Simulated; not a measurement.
# RbCl (001) on HfN(001): work function and capacitance, part 2 of 5

Aim: how a film of RbCl (001) changes the work function of HfN(001), and how thick it looks to a field.

Plane-wave DFT, PBEsol-D3(BJ), built-in PAW (the session's first sound run).

So far, work function, upper face (eV): step 2 (the bare metal) 2.45.

### Step 3. Film on the metal, relaxed, 18 atoms, units 1

System of this step: 1 unit of RbCl (001) on HfN(001). The cell holds 18 atoms: 8 Hf, 8 N, 1 Rb and 1 Cl. Cell: a = 4.653 Å, b = 4.653 Å, c = 27.533 Å, α = 90.0°, β = 90.0°, γ = 90.0°. Regions: metal, 16 atoms (8 Hf and 8 N); film, 2 atoms (1 Rb and 1 Cl). Vacuum lies along c.

The structure is relaxed first, because levels and dipoles at a surface follow the positions of the outer atoms.

File input.yaml:

```yaml
crystal:
  lattice:
    - [4.65276262, 0.0, 0.0]
    - [0.0, 4.65276262, 0.0]
    - [0.0, 0.0, 27.5332840345]
  atoms:
    - { symbol: Hf, position: [0.0, 0.5, 0.3268770986] }
    - { symbol: Hf, position: [0.5, 0.0, 0.3268770986] }
    - { symbol: "N", position: [0.0, 0.0, 0.3268770986] }
    - { symbol: "N", position: [0.5, 0.5, 0.3268770986] }
    - { symbol: Hf, position: [0.0, 0.0, 0.4070804387] }
    - { symbol: Hf, position: [0.5, 0.5, 0.4070804387] }
    - { symbol: "N", position: [0.0, 0.5, 0.4070804387] }
    - { symbol: "N", position: [0.5, 0.0, 0.4070804387] }
    - { symbol: Hf, position: [0.0, 0.5, 0.4872837789] }
    - { symbol: Hf, position: [0.5, 0.0, 0.4872837789] }
    - { symbol: "N", position: [0.0, 0.0, 0.4872837789] }
    - { symbol: "N", position: [0.5, 0.5, 0.4872837789] }
    - { symbol: Hf, position: [0.0, 0.0, 0.567487119] }
    - { symbol: Hf, position: [0.5, 0.5, 0.567487119] }
    - { symbol: "N", position: [0.0, 0.5, 0.567487119] }
    - { symbol: "N", position: [0.5, 0.0, 0.567487119] }
    - { symbol: Rb, position: [0.5, 0.5, 0.6731229014] }
    - { symbol: Cl, position: [0.0, 0.0, 0.6731229014] }
kpoints:
  mp_grid: { grid: [8, 8, 1] }
hamiltonian:
  xc: pbesol
  dispersion: d3bj
scf:
  occupations: { method: fermi_dirac, width: 0.1 }
  convergence: { dr2_threshold: 1.0e-09 }
efield:
  axis: 3
  dipole_correction: true
  ramp_position: 0.97
  ramp_width: 0.06
relax:
  f_tol: 0.01
  max_steps: 90
  constraints: [{ sites: [0, 1, 2, 3, 4, 5, 6, 7] }]
output:
  write_potential: true
  write_density: true
  volumetric_format: npy
```

The run is started by

```sh
$ dft run input.yaml --threads 4 --pin off --max-ram 12288MiB --backend cpu --events-out ev --progress --plain --runs-dir out
```

Numbers of over 12 decimals in the logs are rounded to 6 here.

Log:

```text
[...]
Crystal: 18 atoms, lattice volume = 596.046 Å³
Basis set: ecut = 420 eV, 11677 PW (Γ), exchange–correlation on 64×64×384 points (8 copies of the dense FFT grid, shifted against one another)
Bands: 159, of which v1, the nominal top of the filled ones, is band 132 counted from 1 (131 counted from 0)
Symmetry: 8 space group operations
[...]
k-points: 15 of 64
[...]
SCF iter   1: F=—  HF=-132121.992060 eV  |F-HF|=—  |Δ(HF+E_count)|=         —  Δρ=7.80e-3  dr2=2.96e0  ethr=1.77e-3  p=0.179 e·Å  D=5.45e-2 V/Å  ΔV_dip=-1.50 eV  dr2_dipole=9.50e-1  V_vac-E_F(+/−)=1.38/2.88 eV  ⟨swp⟩=7.9  Hψ=10206  notcnv=0  defer=10
[...]
SCF iter  13: F=-132121.823290 eV  HF=-132121.823290 eV  |F-HF|=1.40e-9  |Δ(HF+E_count)|=   3.61e-9  Δρ=1.38e-7  dr2=4.20e-10  ethr=1.00e-12  p=0.139 e·Å  D=4.23e-2 V/Å  ΔV_dip=-1.16 eV  dr2_dipole=3.32e-10  V_vac-E_F(+/−)=1.53/2.70 eV  ⟨swp⟩=10.4  Hψ=19915  notcnv=0
SCF 1 converged in 13 iterations: F = -132121.823290 eV  dr2 = 4.20e-10
[...]
relax step   1: F+E_penalty+E_count = -132121.82329028 eV  Δ(F+E_penalty+E_count) = +0.000e0 eV  max|allowed force component| = 3.433e0 eV/Å  Δτ_max = 0.0000 Å  (13 SCF iters, accepted)
[...]
SCF iter  12: F=-132122.184502 eV  HF=-132122.184502 eV  |F-HF|=6.69e-10  |Δ(HF+E_count)|=   1.43e-9  Δρ=1.96e-7  dr2=6.06e-10  ethr=1.00e-12  p=0.163 e·Å  D=4.95e-2 V/Å  ΔV_dip=-1.36 eV  dr2_dipole=9.43e-12  V_vac-E_F(+/−)=1.32/2.69 eV  ⟨swp⟩=9.5  Hψ=18220  notcnv=0
SCF 2 converged in 12 iterations: F = -132122.184502 eV  dr2 = 6.06e-10
[...]
relax step   2: F+E_penalty+E_count = -132122.18450232 eV  Δ(F+E_penalty+E_count) = -3.612e-1 eV  max|allowed force component| = 9.236e-1 eV/Å  Δτ_max = 0.1949 Å  (12 SCF iters, accepted)
SCF iter   1: F=—  HF=-132122.248536 eV  |F-HF|=—  |Δ(HF+E_count)|=         —  Δρ=1.82e-3  dr2=9.18e-2  ethr=6.94e-4  p=0.163 e·Å  D=4.95e-2 V/Å  ΔV_dip=-1.36 eV  dr2_dipole=2.58e-2  V_vac-E_F(+/−)=1.31/2.68 eV  ⟨swp⟩=4.5  Hψ=4470  notcnv=0  defer=57
[...]
SCF iter  11: F=-132122.243770 eV  HF=-132122.243770 eV  |F-HF|=1.69e-9  |Δ(HF+E_count)|=   1.09e-8  Δρ=3.49e-7  dr2=7.40e-10  ethr=1.00e-12  p=0.146 e·Å  D=4.42e-2 V/Å  ΔV_dip=-1.22 eV  dr2_dipole=1.91e-10  V_vac-E_F(+/−)=1.48/2.69 eV  ⟨swp⟩=8.7  Hψ=20018  notcnv=0
WARN: efield: at this solve's end the planar-averaged density reaches 1.12e-5 e/Å³ inside the ramp window [0.9337, 0.0663] (bound 1e-5 e/Å³); the window's nearer edge stands 7.06 Å from this solve's nearest atom along the axis. Its work functions, free energy, forces, stress, dipole, levels and responses can be off, and this figure does not tell by how much. A short vacuum, a low `basis.ecutwfc` or `basis.ecutrho_ratio` and negative occupations (`scf.occupations.method`) can put density there. See the manual's quickstart, § The vacuum guard
SCF 3 converged in 11 iterations: F = -132122.243770 eV  dr2 = 7.40e-10
relax step   3: F+E_penalty+E_count = -132122.24377041 eV  Δ(F+E_penalty+E_count) = -5.927e-2 eV  max|allowed force component| = 1.745e-1 eV/Å  Δτ_max = 0.0861 Å  (11 SCF iters, accepted)
[...]
relax step   4: F+E_penalty+E_count = -132122.26498805 eV  Δ(F+E_penalty+E_count) = -2.122e-2 eV  max|allowed force component| = 1.189e-1 eV/Å  Δτ_max = 0.1123 Å  (12 SCF iters, accepted)
[...]
relax step   5: F+E_penalty+E_count = -132122.26877012 eV  Δ(F+E_penalty+E_count) = -3.782e-3 eV  max|allowed force component| = 4.434e-2 eV/Å  Δτ_max = 0.0690 Å  (12 SCF iters, accepted)
SCF iter   1: F=—  HF=-132122.268502 eV  |F-HF|=—  |Δ(HF+E_count)|=         —  Δρ=1.36e-4  dr2=4.40e-4  ethr=1.52e-6  p=0.107 e·Å  D=3.24e-2 V/Å  ΔV_dip=-0.89 eV  dr2_dipole=1.56e-4  V_vac-E_F(+/−)=1.81/2.70 eV  ⟨swp⟩=3.5  Hψ=4963  notcnv=0  defer=53
[...]
SCF iter   9: F=-132122.269039 eV  HF=-132122.269039 eV  |F-HF|=1.16e-10  |Δ(HF+E_count)|=   1.02e-9  Δρ=1.79e-7  dr2=6.65e-10  ethr=1.00e-12  p=0.104 e·Å  D=3.17e-2 V/Å  ΔV_dip=-0.87 eV  dr2_dipole=6.61e-11  V_vac-E_F(+/−)=1.83/2.70 eV  ⟨swp⟩=7.6  Hψ=19006  notcnv=0
[...]
SCF 6 converged in 9 iterations: F = -132122.269039 eV  dr2 = 6.65e-10
relax step   6: F+E_penalty+E_count = -132122.26903935 eV  Δ(F+E_penalty+E_count) = -2.692e-4 eV  max|allowed force component| = 8.665e-3 eV/Å  Δτ_max = 0.0148 Å  (9 SCF iters, accepted)
NSCF: frozen V_eff on 15 k-points
[...]
SCF converged after 9 iterations
Free energy (F): -132122.269039 eV
[...]
Internal energy: -132121.991030 eV  (E = F + TS)
E sigma→0 (E₀):  -132122.130035 eV
Entropy (-TS):   -0.278009 eV (-15.445 meV/atom)
Fermi energy:    6.790576 eV
Dipole field:    D = 0.031700 V/Å  (p = 0.104419 e·Å, saw-weighted, corrected)
Work function:   Φ+ = 1.8271 eV   Φ− = 2.7004 eV
[...]
Vacuum region:   at the solve's end the planar-averaged density reaches 1.78e-5 e/Å³ inside the ramp window [0.9337, 0.0663] (bound 1e-5 e/Å³)
[...]
--- Forces (eV/Å), atoms counted from 1 ---
  atom   1  Hf     0.00000000     0.00000000     1.86676877
  atom   2  Hf     0.00000000     0.00000000     1.86676877
  atom   3  N      0.00000000     0.00000000    -1.09042170
  atom   4  N      0.00000000     0.00000000    -0.87992692
  atom   5  Hf    -0.00000000     0.00000000     0.47585078
  atom   6  Hf    -0.00000000     0.00000000     0.54133012
  atom   7  N     -0.00000000     0.00000000    -1.39522908
  atom   8  N      0.00000000     0.00000000    -1.39522908
  atom   9  Hf    -0.00000000     0.00000000     0.00866470
  atom  10  Hf     0.00000000     0.00000000     0.00866470
  atom  11  N     -0.00000000     0.00000000    -0.00582207
  atom  12  N     -0.00000000     0.00000000     0.00672032
  atom  13  Hf     0.00000000     0.00000000     0.00708409
  atom  14  Hf    -0.00000000     0.00000000    -0.00111878
  atom  15  N      0.00000000     0.00000000    -0.00698129
  atom  16  N      0.00000000     0.00000000    -0.00698129
  atom  17  Rb     0.00000000     0.00000000    -0.00069408
  atom  18  Cl     0.00000000     0.00000000     0.00051385
  max |Σ_I F_I| component: 3.82e-5 eV/Å
--- Band table (eV; the first three rows and the last of 15) ---
  k-point 0: bands = [... 128 lower, 4.0949, 4.1340, 4.3981, 4.3981, 5.3560, 6.4200, 6.5028, 6.5028, ... 23 higher]
  k-point 1: bands = [... 128 lower, 4.1170, 4.4420, 4.7410, 4.7981, 5.8048, 6.5496, 6.6509, 6.6962, ... 23 higher]
  k-point 2: bands = [... 128 lower, 4.6084, 5.1336, 5.5694, 5.8228, 6.4058, 6.7367, 6.7641, 6.9577, ... 23 higher]
  k-point 14: bands = [... 128 lower, 7.2000, 7.6869, 7.6869, 8.3524, 8.8293, 8.9272, 8.9272, 8.9811, ... 23 higher]
--- Relaxed structure (6 steps of the walk, 6 accepted, 0 SCFs on fresh bases) ---
  F+E_penalty+E_count = -132122.26903935 eV   max|allowed force component| = 8.665e-3 eV/Å
  atoms:
    - { symbol: Hf, position: [0.0, 0.500000, 0.3268770986] }
    - { symbol: Hf, position: [0.500000, 0.0, 0.3268770986] }
    - { symbol: N, position: [0.0, 0.0, 0.3268770986] }
    - { symbol: N, position: [0.500000, 0.500000, 0.3268770986] }
    - { symbol: Hf, position: [0.0, 0.0, 0.407080] }
    - { symbol: Hf, position: [0.500000, 0.500000, 0.407080] }
    - { symbol: N, position: [0.0, 0.500000, 0.407080] }
    - { symbol: N, position: [0.500000, 0.0, 0.407080] }
    - { symbol: Hf, position: [0, 0.500000, 0.486980] }
    - { symbol: Hf, position: [0.500000, 0.0, 0.486980] }
    - { symbol: N, position: [0, 0.0, 0.489605] }
    - { symbol: N, position: [0.500000, 0.500000, 0.487707] }
    - { symbol: Hf, position: [0, 0.0, 0.567703] }
    - { symbol: Hf, position: [0.500000, 0.500000, 0.562615] }
    - { symbol: N, position: [0, 0.500000, 0.568886] }
    - { symbol: N, position: [0.500000, 0.0, 0.568886] }
    - { symbol: Rb, position: [0.500000, 0.500000, 0.684518] }
    - { symbol: Cl, position: [0, 0.0, 0.667248] }
```

Run time: 6.5 min. Hardware: 4 threads of Arm Neoverse V1, shared host; peak memory 2.5 GiB.

The steps of the relaxation:

| step | energy less that of the first step (eV) | largest force component (eV/Å) |
| --- | --- | --- |
| 1 | 0.0000 | 3.4329 |
| 2 | -0.3612 | 0.9236 |
| 3 | -0.4205 | 0.1745 |
| 4 | -0.4417 | 0.1189 |
| 5 | -0.4455 | 0.0443 |
| 6 | -0.4457 | 0.0087 |

The run keeps the 8 symmetry operations that it works with, so distortions that break them were not tested.

The atoms that moved most (Å):

| atom | dx | dy | dz | length |
| --- | --- | --- | --- | --- |
| Rb17 | 0.000 | 0.000 | 0.314 | 0.314 |
| Cl18 | 0.000 | 0.000 | -0.162 | 0.162 |
| Hf14 | 0.000 | 0.000 | -0.134 | 0.134 |
| N11 | 0.000 | 0.000 | 0.064 | 0.064 |
| N16 | 0.000 | 0.000 | 0.039 | 0.039 |
| N15 | 0.000 | 0.000 | 0.039 | 0.039 |
| N12 | 0.000 | 0.000 | 0.012 | 0.012 |
| Hf10 | 0.000 | 0.000 | -0.008 | 0.008 |

Final coordinates:

```xyz
18
Lattice="4.6528 0.0000 0.0000 0.0000 4.6528 0.0000 0.0000 0.0000 27.5333" Properties=species:S:1:pos:R:3
Hf    0.0000    2.3264    9.0000
Hf    2.3264    0.0000    9.0000
N     0.0000    0.0000    9.0000
N     2.3264    2.3264    9.0000
Hf    0.0000    0.0000   11.2083
Hf    2.3264    2.3264   11.2083
N     0.0000    2.3264   11.2083
N     2.3264    0.0000   11.2083
Hf    0.0000    2.3264   13.4082
Hf    2.3264    0.0000   13.4082
N     0.0000    0.0000   13.4804
N     2.3264    2.3264   13.4282
Hf    0.0000    0.0000   15.6307
Hf    2.3264    2.3264   15.4906
N     0.0000    2.3264   15.6633
N     2.3264    0.0000   15.6633
Rb    2.3264    2.3264   18.8470
Cl    0.0000    0.0000   18.3715
```

This step gave:

| Property | Result |
| --- | --- |
| energy at zero smearing | -132122.1300 eV |
| work function, upper face | 1.827 eV |
| work function, lower face | 2.700 eV |
| dipole along the normal | 0.1044 e·Å |
| step between the vacuum levels | -0.8733 eV |

Running mean over 2.208 and then 3.29 Å of the planar mean; the ramp of the sawtooth is left out. Electron's electrostatic potential energy less the Fermi level against z:

| z (Å) | electron's electrostatic potential energy less the Fermi level (eV) |
| --- | --- |
| 4 | 2.68 |
| 5 | 2.60 |
| 6 | 1.99 |
| 7 | -0.717 |
| 8 | -4.58 |
| 9 | -8.27 |
| 10 | -10.3 |
| 11 | -10.5 |
| 12 | -10.6 |
| 13 | -10.7 |
| 14 | -10.6 |
| 15 | -9.86 |
| 16 | -7.49 |
| 17 | -5.86 |
| 18 | -4.78 |
| 19 | -3.94 |
| 20 | -2.30 |
| 21 | 0.0734 |
| 22 | 1.42 |
| 23 | 1.69 |
| 24 | 1.78 |

The relaxation took 6 steps and lowered the energy by 0.45 eV; the largest force on the free atoms ends at 0.0087 eV/Å.

The work function is now 1.83 eV, -0.63 eV from the bare metal.

### Step 4. Atoms held, 18 atoms, units 1, field 0.1 V/Å

A sawtooth potential applies the field, turning back in the middle of the vacuum. With the dipole correction the typed value is the field outside the slab. The induced dipole is small, so the SCF threshold is tight.

File input.yaml:

```yaml
crystal:
  lattice:
    - [4.65276262, 0.0, 0.0]
    - [0.0, 4.65276262, 0.0]
    - [0.0, 0.0, 27.5332840345]
  atoms:
    - { symbol: Hf, position: [0.0, 0.5, 0.3268770986] }
    - { symbol: Hf, position: [0.5, 0.0, 0.3268770986] }
    - { symbol: "N", position: [0.0, 0.0, 0.3268770986] }
    - { symbol: "N", position: [0.5, 0.5, 0.3268770986] }
    - { symbol: Hf, position: [0.0, 0.0, 0.4070804387] }
    - { symbol: Hf, position: [0.5, 0.5, 0.4070804387] }
    - { symbol: "N", position: [0.0, 0.5, 0.4070804387] }
    - { symbol: "N", position: [0.5, 0.0, 0.4070804387] }
    - { symbol: Hf, position: [0.0, 0.5, 0.4869804333] }
    - { symbol: Hf, position: [0.5, 0.0, 0.4869804333] }
    - { symbol: "N", position: [0.0, 0.0, 0.4896045705] }
    - { symbol: "N", position: [0.5, 0.5, 0.4877070421] }
    - { symbol: Hf, position: [0.0, 0.0, 0.5677031386] }
    - { symbol: Hf, position: [0.5, 0.5, 0.562615111] }
    - { symbol: "N", position: [0.0, 0.5, 0.5688856687] }
    - { symbol: "N", position: [0.5, 0.0, 0.5688856687] }
    - { symbol: Rb, position: [0.5, 0.5, 0.6845184069] }
    - { symbol: Cl, position: [0.0, 0.0, 0.6672476852] }
kpoints:
  mp_grid: { grid: [8, 8, 1] }
hamiltonian:
  xc: pbesol
  dispersion: d3bj
scf:
  occupations: { method: fermi_dirac, width: 0.1 }
  convergence: { dr2_threshold: 1.0e-10 }
efield:
  axis: 3
  dipole_correction: true
  ramp_position: 0.97
  ramp_width: 0.06
  amplitude: 0.1
output:
  write_potential: true
  write_density: true
  volumetric_format: npy
```

Log:

```text
[...]
Crystal: 18 atoms, lattice volume = 596.046 Å³
Basis set: ecut = 420 eV, 11677 PW (Γ)
Bands: 159, of which v1, the nominal top of the filled ones, is band 132 counted from 1 (131 counted from 0)
Symmetry: 8 space group operations
[...]
k-points: 15 of 64
[...]
SCF iter   1: F=—  HF=-132141.092346 eV  |F-HF|=—  |Δ(HF+E_count)|=         —  Δρ=8.51e-2  dr2=8.14e1  ethr=3.10e-3  p=0.156 e·Å  D=4.75e-2 V/Å  ΔV_dip=-1.31 eV  dr2_dipole=2.04e-1  V_vac-E_F(+/−)=7.20/5.98 eV  ⟨swp⟩=7.1  Hψ=9493  notcnv=0  defer=54
[...]
SCF iter  26: F=-132122.290246 eV  HF=-132122.290246 eV  |F-HF|=4.95e-10  |Δ(HF+E_count)|=  5.82e-11  Δρ=4.73e-8  dr2=6.37e-11  ethr=1.00e-12  p=0.310 e·Å  D=9.41e-2 V/Å  ΔV_dip=-2.59 eV  dr2_dipole=3.43e-13  V_vac-E_F(+/−)=2.13/2.19 eV  ⟨swp⟩=21.6  Hψ=13233  notcnv=0
SCF 1 converged in 26 iterations: F = -132122.290246 eV  dr2 = 6.37e-11
[...]
SCF converged after 26 iterations
Free energy (F): -132122.290246 eV
[...]
Internal energy: -132122.012011 eV  (E = F + TS)
E sigma→0 (E₀):  -132122.151128 eV
Entropy (-TS):   -0.278235 eV (-15.458 meV/atom)
Fermi energy:    6.825871 eV
Dipole field:    D = 0.094131 V/Å  (p = 0.310063 e·Å, saw-weighted, corrected)
Work function:   not extracted (applied field tilts the vacuum); planar V_es + V_field profile in the machine report
[...]
--- Band table (eV; the first three rows and the last of 15) ---
  k-point 0: bands = [... 128 lower, 4.1301, 4.1706, 4.4349, 4.4349, 5.3928, 6.4561, 6.5396, 6.5396, ... 23 higher]
  k-point 1: bands = [... 128 lower, 4.1529, 4.4790, 4.7778, 4.8347, 5.8415, 6.5865, 6.6877, 6.7320, ... 23 higher]
  k-point 2: bands = [... 128 lower, 4.6454, 5.1696, 5.6058, 5.8594, 6.4427, 6.7733, 6.8009, 6.9796, ... 23 higher]
  k-point 14: bands = [... 128 lower, 7.2277, 7.7187, 7.7187, 8.3876, 8.8653, 8.9570, 8.9570, 9.0201, ... 23 higher]
```

The job ended after 3 min (4 threads; peak memory 2.8 GiB).

In the SCF lines HF is the Harris–Foulkes energy and dr2 the Hartree energy of the density residual, in eV; the loop may stop once dr2 is under the threshold and the program's other checks hold. Hψ counts applications of the Hamiltonian.

This step gave:

```
energy at zero smearing : -132122.1511 eV
dipole along the normal : 0.3101 e·Å
```

The dipole is 0.310 e·Å.

### Step 5. Single point, 18 atoms, units 1, field -0.1 V/Å

Changes to input.yaml since step 4:

```diff
@@ -37,3 +37,3 @@
   ramp_width: 0.06
-  amplitude: 0.1
+  amplitude: -0.1
 output:
```

Log:

```text
[...]
Crystal: 18 atoms, lattice volume = 596.046 Å³
Basis set: ecut = 420 eV, 11677 PW (Γ)
Bands: 159, of which v1, the nominal top of the filled ones, is band 132 counted from 1 (131 counted from 0)
Symmetry: 8 space group operations
[...]
k-points: 15 of 64
[...]
SCF iter   1: F=—  HF=-132141.130913 eV  |F-HF|=—  |Δ(HF+E_count)|=         —  Δρ=8.51e-2  dr2=8.15e1  ethr=3.10e-3  p=-0.156 e·Å  D=-4.75e-2 V/Å  ΔV_dip=1.31 eV  dr2_dipole=1.23e-1  V_vac-E_F(+/−)=5.99/7.22 eV  ⟨swp⟩=7.2  Hψ=9473  notcnv=0  defer=52
[...]
SCF iter  28: F=-132122.269353 eV  HF=-132122.269353 eV  |F-HF|=6.40e-10  |Δ(HF+E_count)|=  2.33e-10  Δρ=4.71e-8  dr2=7.31e-11  ethr=1.00e-12  p=-0.102 e·Å  D=-3.10e-2 V/Å  ΔV_dip=0.85 eV  dr2_dipole=4.17e-12  V_vac-E_F(+/−)=1.50/3.18 eV  ⟨swp⟩=21.7  Hψ=13467  notcnv=0
[...]
SCF 1 converged in 28 iterations: F = -132122.269353 eV  dr2 = 7.31e-11
[...]
SCF converged after 28 iterations
Free energy (F): -132122.269353 eV
[...]
Internal energy: -132121.991918 eV  (E = F + TS)
E sigma→0 (E₀):  -132122.130635 eV
Entropy (-TS):   -0.277435 eV (-15.413 meV/atom)
Fermi energy:    6.747472 eV
Dipole field:    D = -0.030997 V/Å  (p = -0.102104 e·Å, saw-weighted, corrected)
Work function:   not extracted (applied field tilts the vacuum); planar V_es + V_field profile in the machine report
[...]
--- Band table (eV; the first three rows and the last of 15) ---
  k-point 0: bands = [... 128 lower, 4.0517, 4.0895, 4.3533, 4.3533, 5.3113, 6.3760, 6.4581, 6.4581, ... 23 higher]
  k-point 1: bands = [... 128 lower, 4.0732, 4.3971, 4.6965, 4.7538, 5.7600, 6.5048, 6.6062, 6.6488, ... 23 higher]
  k-point 2: bands = [... 128 lower, 4.5635, 5.0897, 5.5251, 5.7784, 6.3611, 6.6922, 6.7194, 6.9248, ... 23 higher]
  k-point 14: bands = [... 128 lower, 7.1631, 7.6494, 7.6494, 8.3090, 8.7855, 8.8901, 8.8901, 8.9342, ... 23 higher]
```

Wall time 3.3 min (4 threads); peak memory 2.8 GiB.

Numbers from this step:

| Item | Value |
| --- | --- |
| energy at zero smearing | -132122.1306 eV |
| dipole along the normal | -0.1021 e·Å |

The dipole is -0.102 e·Å.

(Part 2 of 5 ends here.)

[Logs are printed without paths, hosts, clocks, repeated set-up lines and the standing remarks that a program may print on its own settings, such as how far it seeks lower states.]

[Hosts, paths, dates, database ids (printed as entryN), source tags and the programs' standing remarks are cut or masked in the printed files.]

[Maps of the electrostatic potential energy from the program leave out the sawtooth potential of an applied field or a dipole correction, so their vacuum need not be flat; planar profiles and work functions include it.]
